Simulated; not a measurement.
# What other settings do to the phonons of Ti2NF2 monolayer

Wanted: the effect of changed and faulty phonon settings on Ti2NF2 monolayer.

Program: an electronic-structure code. Level of theory: DFT PBE, scalar-relativistic, plane waves, PAW; PAW set soft_1. Results are calculated unless marked as measured.

### 1. The structure

The cell holds 5 atoms: 1 N, 2 Ti and 2 F. Cell: a = 3.060 Å, b = 3.060 Å, c = 33.200 Å, α = 90.0°, β = 90.0°, γ = 120.0°. Vacuum lies along c.

### 2. Linear response at the zone centre

The cell comes from relaxations at this level that are not shown. The zone centre comes first: it holds the modes that light can see, as far as symmetry allows. No field response is asked, since the mesh shows no gap.

File input.yaml:

```yaml
crystal:
  lattice:
    - [3.060259355, 0.0, 0.0]
    - [-1.5301296775, 2.6502623436, 0.0]
    - [0.0, 0.0, 33.2]
  atoms:
    - { symbol: "N", position: [0.0, 0.0, 0.3012048193] }
    - { symbol: Ti, position: [0.3333333333, 0.6666666667, 0.3333194062] }
    - { symbol: Ti, position: [0.6666666667, 0.3333333333, 0.2690902323] }
    - { symbol: F, position: [0.6666666667, 0.3333333333, 0.3709108709] }
    - { symbol: F, position: [0.3333333333, 0.6666666667, 0.2314987677] }
  periodic: [true, true, false]
kpoints:
  mp_grid: { grid: [18, 18, 1] }
hamiltonian:
  xc: pbe
  pseudopotentials: { kind: paw, paw: { folder: soft_1 } }
scf:
  occupations: { method: methfessel_paxton, width: 0.2 }
output:
  eigenvalues: true
phonons:
  method: dfpt
```

The run is started by

```console
$ dft run input.yaml --threads 4 --pin off --max-ram 16384MiB --backend cpu --events-out ev --progress --plain --runs-dir out
```

Numbers of over 12 decimals in the logs are rounded to 6 here.

Log:

```text
Warning: crystal.symmetry: narrowed to the stabiliser of the run's FFT grids — unitary ops 12 → 6. A phonons.method: dfpt run fills in the rows of the dynamical matrix that it does not solve by its symmetry operations, which is exact only for operations that map its FFT grids onto themselves: filled in by any other, the frequencies could depend on the order in which like atoms are typed, or, by more than the grids' own error, on where the crystal sits among the grids' points. Excluded: 6 operations. The run can therefore solve more perturbations, solve them on more k-points, or both, and cost more. [rest of the remark cut]
Engine: dft, aarch64-unknown-linux-gnu
Pseudopotentials: kind: paw
Pseudopotential: N, paw, valence charge 5, recommended cutoff 420 eV (normal), soft_1/N.paw
Pseudopotential: Ti, paw, valence charge 12, recommended cutoff 420 eV (normal), soft_1/Ti.paw
Pseudopotential: F, paw, valence charge 7, recommended cutoff 420 eV (normal), soft_1/F.paw
Functional definition: PBE
  parameter kappa = 0.804
  parameter beta = 0.066725
  exchange = pbe_x(kappa = kappa, mu = beta*pi^2/3)
  correlation = pbe_c(beta = beta)
Crystal: 5 atoms, lattice volume = 269.268 Å³
Basis set: ecut = 420 eV, 5235 PW (Γ), exchange–correlation on 48×48×450 points (8 copies of the dense FFT grid, shifted against one another)
Bands: 27, of which v1, the nominal top of the filled ones, is band 22 counted from 1 (21 counted from 0)
Symmetry: 12 space group operations
k-points: 91 of 324 (irreducible under 2 space group operations, time reversal used)
Non-local potential: N, projectors of the file, l = 0: 2, l = 1: 2, l = 2: 1
Non-local potential: Ti, projectors of the file, l = 0: 3, l = 1: 2, l = 2: 3, l = 3: 1
Non-local potential: F, projectors of the file, l = 0: 2, l = 1: 2, l = 2: 1
PAW form: soft (Blöchl's): semilocal exchange-correlation on the pseudo side does not see the compensation charge
PAW one-centre angular grid: N, 110 points (default); XC on 64 Gauss nodes
PAW one-centre angular grid: Ti, 590 points (default); XC on 64 Gauss nodes
PAW one-centre angular grid: F, 110 points (default); XC on 64 Gauss nodes
Initial density: superposition of atomic densities (neutral atoms: chi_scale 0, normalization atom)
Initial wavefunctions: pseudopotential atomic-orbital guess
Functional: x = pbe(κ = 0.804, μ = 0.219515), c = pbe(β = 0.066725)
SCF iter   1: F=—  HF=-7011.189530 eV  |F-HF|=—  |Δ(HF+E_count)|=         —  Δρ=6.71e-2  dr2=1.64e1  ethr=3.10e-3  ⟨swp⟩=11.1  Hψ=16992  notcnv=0
preconditioner: auto → LDOS  [metal: Δε(μ)=0.012 eV  Ē_g=9.745 eV  σ=0.200 eV  W_gap=0.05  n_scr=20 (ndim 8)  ℏωp=10.9 eV  f_vac=0.771  D(μ)=1.35/eV (n_scr^D=10)  β→1.0]
SCF iter   2: F=—  HF=-7012.126882 eV  |F-HF|=—  |Δ(HF+E_count)|=   9.37e-1  S|Δr|=    0.00e0  Δρ=9.45e-2  dr2=2.57e1  ethr=3.10e-3  ⟨swp⟩=8.1  Hψ=23973  notcnv=0
automatic band count: the SCF goes on with 32 bands, as 27 were too few: they end inside the smearing window of the response
SCF iter   3: F=—  HF=-7006.984892 eV  |F-HF|=—  |Δ(HF+E_count)|=    5.14e0  S|Δr|=    0.00e0  Δρ=1.54e-2  dr2=3.36e-1  ethr=3.10e-3  ⟨swp⟩=5.3  Hψ=9400  notcnv=0  defer=226
SCF iter   4: F=—  HF=-7006.957009 eV  |F-HF|=—  |Δ(HF+E_count)|=   2.79e-2  S|Δr|=    0.00e0  Δρ=6.00e-3  dr2=1.01e-1  ethr=7.82e-4  ⟨swp⟩=3.3  Hψ=6630  notcnv=0  defer=234
SCF iter   5: F=—  HF=-7006.931875 eV  |F-HF|=—  |Δ(HF+E_count)|=   2.51e-2  S|Δr|=    0.00e0  Δρ=1.81e-3  dr2=1.27e-2  ethr=2.36e-4  ⟨swp⟩=3.2  Hψ=5598  notcnv=0  defer=234
SCF iter   6: F=—  HF=-7006.928736 eV  |F-HF|=—  |Δ(HF+E_count)|=   3.14e-3  S|Δr|=    0.00e0  Δρ=3.79e-4  dr2=3.99e-4  ethr=2.95e-5  ⟨swp⟩=3.5  Hψ=5314  notcnv=0  defer=234
SCF iter   7: F=—  HF=-7006.928740 eV  |F-HF|=—  |Δ(HF+E_count)|=   3.59e-6  S|Δr|=    0.00e0  Δρ=9.39e-5  dr2=1.17e-5  ethr=9.29e-7  ⟨swp⟩=3.3  Hψ=5715  notcnv=0  defer=234
SCF iter   8: F=—  HF=-7006.928748 eV  |F-HF|=—  |Δ(HF+E_count)|=   7.82e-6  S|Δr|=    0.00e0  Δρ=4.60e-5  dr2=7.20e-6  ethr=2.73e-8  ⟨swp⟩=3.9  Hψ=6552  notcnv=0  defer=234
SCF iter   9: F=—  HF=-7006.928748 eV  |F-HF|=—  |Δ(HF+E_count)|=   2.19e-7  S|Δr|=    0.00e0  Δρ=1.32e-5  dr2=5.44e-7  ethr=1.68e-8  ⟨swp⟩=2.4  Hψ=3739  notcnv=0  defer=234
SCF iter  10: F=—  HF=-7006.928738 eV  |F-HF|=—  |Δ(HF+E_count)|=   9.49e-6  S|Δr|=    0.00e0  Δρ=3.51e-6  dr2=1.42e-8  ethr=1.27e-9  ⟨swp⟩=3.1  Hψ=5532  notcnv=0  defer=234
SCF iter  11: F=—  HF=-7006.928738 eV  |F-HF|=—  |Δ(HF+E_count)|=   3.47e-8  S|Δr|=    0.00e0  Δρ=9.98e-7  dr2=1.74e-9  ethr=3.30e-11  ⟨swp⟩=3.8  Hψ=6531  notcnv=0  defer=234
SCF iter  12: F=—  HF=-7006.928738 eV  |F-HF|=—  |Δ(HF+E_count)|=   7.47e-9  S|Δr|=    0.00e0  Δρ=2.23e-7  dr2=9.86e-11  ethr=4.05e-12  ⟨swp⟩=3.0  Hψ=5561  notcnv=0  defer=234
SCF iter  13: F=-7006.928738 eV  HF=-7006.928738 eV  |F-HF|=1.55e-11  |Δ(HF+E_count)|=  3.30e-10  S|Δr|=    0.00e0  Δρ=3.14e-8  dr2=1.12e-12  ethr=1.00e-12  ⟨swp⟩=33.0  Hψ=30775  notcnv=0
SCF 1 converged in 13 iterations: F = -7006.928738 eV  dr2 = 1.12e-12
  greatest PAW one-centre occupation: 0.999 electrons in one spin orbital (limit 2), on the Ti atom at site 2 (counted from 0), in its partial waves of l = 0
DFPT response loops at Γ: preconditioner auto → none (partly filled bands, converged f_vac=0.785); β = 0.50; Broyden in place of MSR1
SCF converged after 13 iterations
Stability not checked: this state was not tested for a lower state beside it, because cold or Methfessel-Paxton smearing, or corrected tetrahedra, fill the levels in a way that the test cannot read (fill_not_monotonic; see scf.lower_state_search)
Free energy (F): -7006.928738 eV
Harris-Foulkes:  -7006.928738 eV  (|F-HF|=1.55e-11)
Internal energy: -7006.927747 eV  (E = F + TS)
E sigma→0 (E₀):  -7006.928491 eV
Entropy (-TS):   -0.000992 eV (-0.198 meV/atom)
Fermi energy:    -4.460136 eV
--- Per-component energies (eV) ---
  E_band       = -1090.524527
  E_kinetic    = 1088.815424
  E_local      = -136119.386359  (includes V_loc(G=0)·N_el)
  E_nonlocal   = 330.951355
  E_hartree    = 67343.726162
  E_xc         = -447.767899
  E_vxc        = -566.616467  (∫ρ·V_xc dr)
  E_paw        = -2621.559601  (= ΣΔE_a)
  E_vpaw       = -511.743006  (= ΣTr[D̂ρ^β])
  E_aug_tail   = 0.002161  (compensation charges beyond the density's cutoff)
  E_ewald      = 63418.291010
  E_smearing   = -0.000992  (= −TS)
  E_closure    = -0.000000  (closes the sum)
  Σ components = -7006.928738   (vs F -7006.928738, Δ=0.00e0)
--- Band table (eV; the first three rows and the last of 91) ---
  k-point 0: bands = [... 18 lower, -9.3329, -9.3329, -5.1296, -5.1296, -4.3434, -3.1304, -3.1304, -3.1255, ... 6 higher]
  k-point 1: bands = [... 18 lower, -9.4241, -9.3602, -5.1840, -5.0774, -4.3460, -3.2164, -3.1323, -3.0605, ... 6 higher]
  k-point 2: bands = [... 18 lower, -9.5704, -9.4325, -5.3426, -4.9280, -4.3352, -3.3040, -3.1130, -3.0844, ... 6 higher]
  k-point 90: bands = [... 18 lower, -10.2862, -9.7800, -5.3898, -4.8018, -3.2720, -2.9586, -2.7942, -2.4624, ... 6 higher]
  ° read free of the cell's end (the report's vacuum.weakly_bound_levels)
--- Phonons (Γ-DFPT): 10 representative perturbations + reference, on 91 of 324 k-points (Σ response iterations 54) ---
  ASR residual: 4.058e-5 → 0.000e0 eV/Å²; symmetrization residual: 5.509e-6 eV/Å²
  The last average, over the group as it would stand without the narrowing to the FFT grids, took up to 1.199e-6 eV/Å² of the zone centre's force constants
  ASR residual per site (eV/Å²): 4.06e-5 6.05e-6 8.72e-6 2.41e-6 1.81e-6
  Γ frequencies (cm⁻¹): 0.00 0.00 0.00 192.35 192.35 262.18 266.51 266.51 284.38 284.38 451.86 499.33 576.68 658.53 658.53
  non-analytic LO–TO correction: not included (Born effective charges unavailable; polar crystals: no LO–TO splitting at Γ)
```

Elapsed: 4.6 min, on 4 threads of Arm Neoverse V1, shared host; peak memory 2.5 GiB; 18 min of CPU time.

This run has no spin polarisation, although Ti can carry a moment.

This step gave:

```yaml
gap_on_the_k_mesh: 0 eV
sum_rule_residual_before_enforcement: 4.06e-5 eV/Å²
point_group: -3m
area_per_atom: 1.622 Å²
highest_optical_mode_at_the_zone_centre_no_lo_to_term: 658.5 cm⁻¹
lowest_optical_zone_centre_mode: 192.3 cm⁻¹
```

Patterns of degenerate modes are one choice out of their space. The modes at Γ (shares of kinetic energy by element, %):

| mode | frequency (cm⁻¹) | symmetry | N % | Ti % | F % |
| --- | --- | --- | --- | --- | --- |
| 1 | 0.0 | acoustic | 9 | 65 | 26 |
| 2 | 0.0 | acoustic | 9 | 65 | 26 |
| 3 | 0.0 | acoustic | 9 | 65 | 26 |
| 4 | 192.3 | Eg | 0 | 37 | 63 |
| 5 | 192.3 | Eg | 0 | 37 | 63 |
| 6 | 262.2 | A1g | 0 | 50 | 50 |
| 7 | 266.5 | Eu | 3 | 22 | 74 |
| 8 | 266.5 | Eu | 3 | 22 | 74 |
| 9 | 284.4 | Eg | 0 | 63 | 37 |
| 10 | 284.4 | Eg | 0 | 63 | 37 |
| 11 | 451.9 | A2u | 9 | 18 | 73 |
| 12 | 499.3 | A1g | 0 | 50 | 50 |
| 13 | 576.7 | A2u | 82 | 17 | 1 |
| 14 | 658.5 | Eu | 87 | 13 | 0 |
| 15 | 658.5 | Eu | 87 | 13 | 0 |

Displacements in mode 4 (192.3 cm⁻¹), the largest set to 1:
```
N1   0.00  0.00  0.00
Ti2 -0.09 -0.49  0.00
Ti3  0.09  0.49  0.00
F4  -0.18 -1.00  0.00
F5   0.18  1.00  0.00
```

Displacements in mode 7 (266.5 cm⁻¹), the largest set to 1:
```
N1  -0.01 -0.34  0.00
Ti2 -0.01 -0.35  0.00
Ti3 -0.01 -0.35  0.00
F4   0.02  1.00  0.00
F5   0.02  1.00  0.00
```

Before it was imposed, the acoustic sum rule was missed by 4.1e-5 eV/Å². Small misses are needed for a sound result but don't prove that mesh and cutoff are converged. The lowest optical mode is real, 192 cm⁻¹.

### 3. Phonons on a q mesh

Stability and thermal properties need the whole zone. Linear response on a 4×4×1 q mesh gives force constants as far as a supercell of that size would.

Edit input.yaml of step 2 so:

```diff
@@ -13,3 +13,3 @@
 kpoints:
-  mp_grid: { grid: [18, 18, 1] }
+  mp_grid: { grid: [20, 20, 1] }
 hamiltonian:
@@ -23 +23,10 @@
   method: dfpt
+  qmesh: [4, 4, 1]
+  temperatures: { t_max: 1000, t_step: 50 }
+  qpath:
+    path:
+      - [0.0, 0.0, 0.0]
+      - [0.5, 0.0, 0.0]
+      - [0.33333333, 0.33333333, 0.0]
+      - [0.0, 0.0, 0.0]
+    npoints: 10
```

Log:

```text
[...]
Crystal: 5 atoms, lattice volume = 269.268 Å³
Basis set: ecut = 420 eV, 5235 PW (Γ), exchange–correlation on 48×48×450 points (8 copies of the dense FFT grid, shifted against one another)
Bands: 27, of which v1, the nominal top of the filled ones, is band 22 counted from 1 (21 counted from 0)
Symmetry: 12 space group operations
k-points: 44 of 400 (irreducible under 6 space group operations, time reversal used)
[...]
SCF iter   1: F=—  HF=-7011.190757 eV  |F-HF|=—  |Δ(HF+E_count)|=         —  Δρ=6.71e-2  dr2=1.64e1  ethr=3.10e-3  ⟨swp⟩=11.1  Hψ=8263  notcnv=0
[...]
SCF iter  13: F=-7006.930997 eV  HF=-7006.930997 eV  |F-HF|=1.46e-11  |Δ(HF+E_count)|=  3.73e-10  S|Δr|=    0.00e0  Δρ=2.96e-8  dr2=1.75e-12  ethr=1.00e-12  ⟨swp⟩=32.7  Hψ=14856  notcnv=0
SCF 1 converged in 13 iterations: F = -7006.930997 eV  dr2 = 1.75e-12
[...]
phonons: the bands overlap, so this run is a metal and interpolates without the dipole-dipole term. If the crystal is really an insulator or semiconductor, its LO-TO splitting is missing
NSCF: frozen V_eff on 44 k-points
WARN: eigensolver did not converge (k=10): 1 band(s) unlocked after 3 eigensolves, warm-restarted (20 sweeps on the last) at ethr=1.23e-12 eV (storage-precision floor; scheduled 1.00e-12 eV) (lowest unlocked band 31, counted from 0; max residual 1.11e-5 eV among the unlocked bands, 1.11e-5 eV over every band; other slots of this pass that fall short are told together in one closing line; warning suppressed until the next SCF loop or pass starts)
[...]
DFPT response loops at q = (0, 0, 0) (fractional): preconditioner auto → none (partly filled bands, converged f_vac=0.785); β = 0.50; Broyden in place of MSR1
[...]
SCF converged after 13 iterations
[...]
Free energy (F): -7006.930997 eV
[...]
Internal energy: -7006.935175 eV  (E = F + TS)
E sigma→0 (E₀):  -7006.932041 eV
Entropy (-TS):   0.004178 eV (0.836 meV/atom)
Fermi energy:    -4.464251 eV
[...]
--- Band table (eV; the first three rows and the last of 44) ---
  k-point 0: bands = [... 18 lower, -9.3329, -9.3329, -5.1304, -5.1304, -4.3442, -3.1313, -3.1313, -3.1262, ... 6 higher]
  k-point 1: bands = [... 18 lower, -9.4075, -9.3553, -5.1745, -5.0881, -4.3466, -3.2078, -3.1335, -3.0610, ... 6 higher]
  k-point 2: bands = [... 18 lower, -9.5733, -9.4156, -5.3041, -4.9658, -4.3408, -3.2901, -3.1205, -3.0803, ... 6 higher]
  k-point 43: bands = [... 18 lower, -10.4934, -9.7899, -4.7795, -4.3798, -4.2501, -2.8143, -2.7175, -2.6577, ... 6 higher]
  ° read free of the cell's end (the report's vacuum.weakly_bound_levels)
--- Phonons (Γ-DFPT): 10 representative perturbations + reference (Σ response iterations 54) ---
  ASR residual: 5.899e-5 → 0.000e0 eV/Å²; symmetrization residual: 4.806e-6 eV/Å²
[...]
ASR residual per site (eV/Å²): 5.90e-5 1.81e-5 2.68e-5 2.57e-5 2.11e-5
[...]
--- Phonons (arbitrary-q DFPT): 4 irreducible q on the 4×4×1 mesh ---
  q = [0.0000, 0.0000, 0.0000] (star 1, of the zone-centre solve; hermiticity 4.25e-7, symmetrization 5.52e-13, taken by the last average 1.40e-7): -0.00 0.00 0.00 192.38 192.38 265.22 266.52 266.52 287.72 287.72 453.03 501.59 577.67 659.33 659.33
  q = [0.0000, 0.2500, 0.0000] (star 6, 15 solved perturbations on 210 of 400 k-point pairs; hermiticity 2.81e-7, symmetrization 1.27e-10, taken by the last average 1.73e-7): 105.17 126.45 191.95 198.77 224.54 250.69 264.19 266.60 288.56 334.31 414.62 425.37 568.81 650.72 655.80
[...]
q = [0.2500, 0.2500, 0.0000] (star 6, 10 solved perturbations in 3050 linear systems a pass and spin channel, the states on 400 of 400 k-point pairs; hermiticity 2.71e-7, symmetrization 9.47e-11, taken by the last average 1.69e-7): 178.83 187.63 214.29 225.25 240.22 247.24 252.60 260.64 287.41 318.45 375.33 386.23 570.14 631.04 657.93
  sum rule: each row above includes the acoustic sum rule's correction from the zone centre's row sums; it moved no ω² by more than (1.07 cm⁻¹)²
  mesh force constants: q→R imaginary residual 4.66e-18; ASR residual 5.899e-5 → 0.000e0 eV/Å²; symmetrization residual 1.421e-14 eV/Å²
  interpolated dispersion: 31 rows × 15 modes
  density of states and harmonic sums: on the 24×24×1 q-mesh, interpolated from the force constants of a 4×4×1 supercell (no non-analytic term)
  largest difference from the sums on the solved wave vectors: F 4.66e-2 eV, S 6.23e-5 and C_V 1.57e-5 eV/K
  zero-point energy: 0.309297 eV/cell   skipped modes (ω ≤ 0): 3   left out of the sums: 3.47e-4 of the cell's modes: C_V's classical limit lies that fraction below 3 k_B per atom; for a crystal, a wire or a layer, F and S can be off by more, and a phonons.interpolated_qmesh denser along its periods is the remedy for the sampling
```

Wall time 37 min (4 threads); peak memory 6.1 GiB; 2.4 h of CPU time.

This step gave:

| Item | Value |
| --- | --- |
| sum-rule residual before enforcement | 5.90e-5 eV/Å² |
| lowest frequency on the path | 0 cm⁻¹ |
| highest frequency on the path or at a solved wavevector | 661.4 cm⁻¹ |
| mean frequency | 332.7 cm⁻¹ |
| highest optical mode at the zone centre (no LO-TO term) | 659.3 cm⁻¹ |
| lowest optical zone-centre mode | 192.4 cm⁻¹ |
| lowest mode on the q mesh (acoustic modes at Γ apart) | 105.2 cm⁻¹ |
| zero-point energy per atom | 61.86 meV |
| heat capacity at 300 K | 19.89 J/(mol atoms K) |
| vibrational entropy at 300 K | 19.21 J/(mol atoms K) |
| edges of the widest gap between branches, on path and mesh | 501.6, 567.8 cm⁻¹ |

Frequencies (cm⁻¹) solved at each irreducible wavevector; negative means imaginary. Frequencies by wavevector, by row:

| q in reciprocal lattice units | star | mode 1 | mode 2 | mode 3 | mode 4 | mode 13 | mode 14 | mode 15 |
| --- | --- | --- | --- | --- | --- | --- | --- | --- |
| 0 0 0 | 1 | 0 | 0 | 0 | 192.4 | 577.7 | 659.3 | 659.3 |
| 0 0.25 0 | 6 | 105.2 | 126.5 | 191.9 | 198.8 | 568.8 | 650.7 | 655.8 |
| 0 -0.5 0 | 3 | 177.8 | 199.2 | 199.8 | 242.3 | 567.8 | 634.6 | 653.4 |
| 0.25 0.25 0 | 6 | 178.8 | 187.6 | 214.3 | 225.2 | 570.1 | 631 | 657.9 |

Symmetry leaves 4 wavevectors to solve. The lowest mode among them, the acoustic zeros apart, lies at q = (0, 0.25, 0) and is real, 105 cm⁻¹.

(Continued in part 2 of 2.)

[Logs are printed without paths, hosts, clocks, repeated set-up lines and the standing remarks that a program may print on its own settings, such as how far it seeks lower states.]

[Hosts, paths, dates, database ids (printed as entryN), source tags and the programs' standing remarks are cut or masked in the printed files.]
